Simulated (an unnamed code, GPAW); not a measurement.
# Work function of S/V(110) at several levels, part 2 of 3

Wanted: work functions and dipole of S/V(110), with the cost of each level.

GPAW 26.7.0 and the unnamed code; GPAW, PAW setups; slab in vacuum (the session's first sound run).

So far, upper work function (eV): step 2 (relaxing the atoms, PBE, GPAW) 4.39; step 3 (the slab's potential, PBE, GPAW) 4.39; step 4 (self-consistent run: xc = "RPBE") 4.28; step 5 (self-consistent run: xc = "revPBE") 4.29.

### Step 6. Self-consistent run: xc = "vdW-DF2"

The same geometry under vdW-DF2, to see how far the functional moves the levels against the vacuum (the van der Waals functionals take revPBE setups).

File run.py:

```python
import json
import numpy as np
from ase import Atoms
from gpaw import GPAW, PW

slab = Atoms(
    ['V', 'V', 'V', 'V', 'S'],
    positions=[
        [0.00000, 0.00000, 9.00000],
        [2.13546, 0.00000, 11.13546],
        [0.00000, 0.00000, 13.19423],
        [2.13546, -0.00000, 15.30814],
        [0.00000, -0.00000, 17.05091]],
    cell=[[2.13546, -1.51, 0.0], [2.13546, 1.51, 0.0], [0.0, 0.0, 26.65552]],
    pbc=[True, True, False])

slab.calc = GPAW(mode=PW(400), xc='vdW-DF2', kpts={'size': (13, 13, 1), 'gamma': True},
                 occupations={'name': 'fermi-dirac', 'width': 0.1}, nbands='160%',
                 convergence={'density': 1e-05}, maxiter=200,
                 poissonsolver={'dipolelayer': 'xy'},
                 symmetry={'tolerance': 1e-3}, txt='slab.txt')
result = {}
energy = slab.get_potential_energy()
fermi = slab.calc.get_fermi_level()
v = slab.calc.get_electrostatic_potential().mean((0, 1)) - fermi
n = slab.calc.get_pseudo_density().mean((0, 1))
L = slab.cell[2, 2]
z = np.arange(len(v)) * L / len(v)
low, high = slab.positions[:, 2].min(), slab.positions[:, 2].max()
below, above = np.interp([low - 6.8, high + 6.8], z, v)
slopes = [np.interp(x, z, np.gradient(v, z)) for x in (low - 6.8, high + 6.8)]
eps = np.array([[slab.calc.get_eigenvalues(k, s) for k in range(len(slab.calc.get_ibz_k_points()))]
                for s in range(slab.calc.get_number_of_spins())]) - fermi
top, bottom = eps[eps < 0].max(), eps[eps > 0].min()
dipole = slab.get_dipole_moment()[2]
print(f'energy {energy:.4f} eV, Fermi level {fermi:.4f} eV, dipole {dipole:.5f} e A')
print(f'potential 6.8 A off the faces, from the Fermi level: lower {below:.4f} eV, upper {above:.4f} eV')
print(f'slope of the potential there: lower {slopes[0]:.5f}, upper {slopes[1]:.5f} eV/A')
print(f'nearest levels on the mesh: {top:.4f} and {bottom:.4f} eV')
print('magnetic moment', round(slab.get_magnetic_moment(), 3))
result.update(energy=energy, fermi=fermi, dipole=dipole, below=below, above=above, slopes=slopes, edges=[top, bottom],
              z=z.tolist(), v=v.tolist(), n=n.tolist(), positions=slab.positions.tolist(),
              forces=slab.get_forces(apply_constraint=False).tolist(), moments=slab.get_magnetic_moments().tolist())
json.dump(result, open('result.json', 'w'))
```

Launch:

```
$ OMP_NUM_THREADS=1 OPENBLAS_NUM_THREADS=1 python run.py
```

What it wrote:

```text
energy -234.5668 eV, Fermi level 1.0457 eV, dipole 0.00745 e A
potential 6.8 A off the faces, from the Fermi level: lower 4.9785 eV, upper 4.7708 eV
slope of the potential there: lower -0.00002, upper 0.00010 eV/A
nearest levels on the mesh: -0.0005 and 0.0022 eV
magnetic moment 0.0
```

Numbers from this step:

| Property | Result |
| --- | --- |
| dipole along the normal | 0.007452 e·Å |
| levels nearest the Fermi level on the mesh | -4.58e-4, 0.002200 eV from the Fermi level |
| upper work function | 4.771 eV |
| lower work function | 4.979 eV |

Table of electrostatic potential energy of an electron (without an applied field's), less the Fermi level, planar mean by z:

z (Å), electrostatic potential energy of an electron (without an applied field's), less the Fermi level, planar mean (eV) and a bar from the least value:
```
      0.0        4.9 ##############################
      0.5        5.0 ##############################
      1.0        5.0 ##############################
      1.5        5.0 ##############################
      2.0        5.0 ##############################
      2.5        5.0 ##############################
      3.0        5.0 ##############################
      3.5        5.0 ##############################
      4.0        5.0 ##############################
      4.5        5.0 ##############################
      5.0        5.0 ##############################
      5.5        5.0 ##############################
      6.0        4.9 ##############################
      6.5        4.7 ##############################
      7.0        4.3 #############################
      7.5        3.0 ############################
      8.0       -0.3 #########################
      8.5       -9.5 #################
      9.0      -19.6 #######
      9.5       -9.2 #################
     10.0       -1.4 ########################
     10.5       -5.8 ####################
     11.0      -18.5 ########
     11.5      -12.9 #############
     12.0       -2.5 #######################
     12.5       -4.7 #####################
     13.0      -17.4 #########
     13.5      -14.6 ############
     14.0       -3.0 #######################
     14.5       -3.0 #######################
     15.0      -15.0 ############
     15.5      -18.5 ########
     16.0       -7.0 ###################
     16.5       -9.1 #################
     17.0      -27.4 
     17.5      -10.8 ###############
     18.0        1.1 ##########################
     18.5        4.0 #############################
     19.0        4.6 ##############################
     19.5        4.7 ##############################
     20.0        4.8 ##############################
     20.5        4.8 ##############################
     21.0        4.8 ##############################
     21.5        4.8 ##############################
     22.0        4.8 ##############################
     22.5        4.8 ##############################
     23.0        4.8 ##############################
     23.5        4.8 ##############################
     24.0        4.8 ##############################
     24.5        4.8 ##############################
     25.0        4.8 ##############################
     25.5        4.8 ##############################
     26.0        4.8 ##############################
     26.5        4.8 ##############################
```

The upper face's work function is 4.771 eV, against 4.388 eV in the first plane-wave PBE run at this geometry.

### Step 7. Real-space grid: mode = "fd"

A real-space grid is a second complete basis, so it checks the plane-wave result.

run.py, as its differences from that of step 6:

```diff
@@ -3,3 +3,3 @@
 from ase import Atoms
-from gpaw import GPAW, PW
+from gpaw import GPAW
 
@@ -16,3 +16,3 @@
 
-slab.calc = GPAW(mode=PW(400), xc='vdW-DF2', kpts={'size': (13, 13, 1), 'gamma': True},
+slab.calc = GPAW(mode='fd', h=0.18, xc='PBE', kpts={'size': (13, 13, 1), 'gamma': True},
                  occupations={'name': 'fermi-dirac', 'width': 0.1}, nbands='160%',
```

What it wrote:

```text
energy -37.6429 eV, Fermi level -4.5855 eV, dipole 0.01401 e A
potential 6.8 A off the faces, from the Fermi level: lower 4.7821 eV, upper 4.3890 eV
slope of the potential there: lower -0.00001, upper -0.00000 eV/A
nearest levels on the mesh: -0.0075 and 0.0008 eV
magnetic moment 0.0
```

Numbers from this step:

| Item | Value |
| --- | --- |
| dipole along the normal | 0.01401 e·Å |
| levels nearest the Fermi level on the mesh | -0.007457, 8.39e-4 eV from the Fermi level |
| upper work function | 4.389 eV |
| lower work function | 4.782 eV |

The upper face's work function is 4.389 eV, against 4.388 eV in the first plane-wave PBE run at this geometry.

### Step 8. Atomic orbitals: mode = "lcao"

Atom-centred orbitals end a few angstrom from the surface, which tests how much the density's tail matters.

run.py, as its differences from that of step 7:

```diff
@@ -16,4 +16,4 @@
 
-slab.calc = GPAW(mode='fd', h=0.18, xc='PBE', kpts={'size': (13, 13, 1), 'gamma': True},
-                 occupations={'name': 'fermi-dirac', 'width': 0.1}, nbands='160%',
+slab.calc = GPAW(mode='lcao', basis='dzp', h=0.18, xc='PBE', kpts={'size': (13, 13, 1), 'gamma': True},
+                 occupations={'name': 'fermi-dirac', 'width': 0.1}, nbands='120%',
                  convergence={'density': 1e-05}, maxiter=200,
```

What it wrote:

```text
energy -36.1356 eV, Fermi level -4.5640 eV, dipole 0.01420 e A
potential 6.8 A off the faces, from the Fermi level: lower 4.7632 eV, upper 4.3648 eV
slope of the potential there: lower -0.00000, upper -0.00000 eV/A
nearest levels on the mesh: -0.0021 and 0.0088 eV
magnetic moment 0.0
```

This step gave:

```yaml
dipole_along_the_normal: 0.01420 e·Å
levels_nearest_the_fermi_level_on_the_mesh: -0.002130, 0.008753 eV from the Fermi level
upper_work_function: 4.365 eV
lower_work_function: 4.763 eV
```

The electrostatic potential energy of an electron (without an applied field's), less the Fermi level, planar mean oscillates, so the rows of the table below give means over windows of 2.07 Å about each position, cut where the curve ends. Its maxima inside the range that stand out by 2 % of the span (Å: eV): 10.1: -1.11, 12.2: -1.63, 14.2: -1.29, 16.2: -5.46. Its minima: 9.0: -20.0, 11.2: -19.8, 13.2: -19.7, 15.3: -20.6, 17.0: -28.3.

The electrostatic potential energy of an electron (without an applied field's), less the Fermi level, planar mean by z; means over each step:

| z (Å) | electrostatic potential energy of an electron (without an applied field's), less the Fermi level, planar mean (eV) |
| --- | --- |
| 1.03 | 4.76 |
| 3.10 | 4.76 |
| 5.17 | 4.75 |
| 7.24 | 2.71 |
| 9.31 | -9.65 |
| 11.38 | -9.64 |
| 13.45 | -9.57 |
| 15.52 | -11.5 |
| 17.59 | -9.48 |
| 19.66 | 4.31 |
| 21.73 | 4.36 |
| 23.80 | 4.36 |
| 25.87 | 4.36 |

The upper face's work function is 4.365 eV, against 4.388 eV in the first plane-wave PBE run at this geometry.

### Step 9. Result by level

Results by setting:

| no. | run | upper work function (eV) | lower work function (eV) |
| --- | --- | --- | --- |
| 1 | pw | 4.388 | 4.783 |
| 2 | RPBE | 4.284 | 4.662 |
| 3 | revPBE | 4.285 | 4.678 |
| 4 | vdW DF2 | 4.771 | 4.979 |
| 5 | fd | 4.389 | 4.782 |
| 6 | lcao | 4.365 | 4.763 |

(Part 2 of 3 ends here.)

[Logs are printed without paths, hosts, clocks, repeated set-up lines and the standing remarks that a program may print on its own settings, such as how far it seeks lower states.]

[Hosts, paths, dates, database ids (printed as entryN), source tags and the programs' standing remarks are cut or masked in the printed files.]
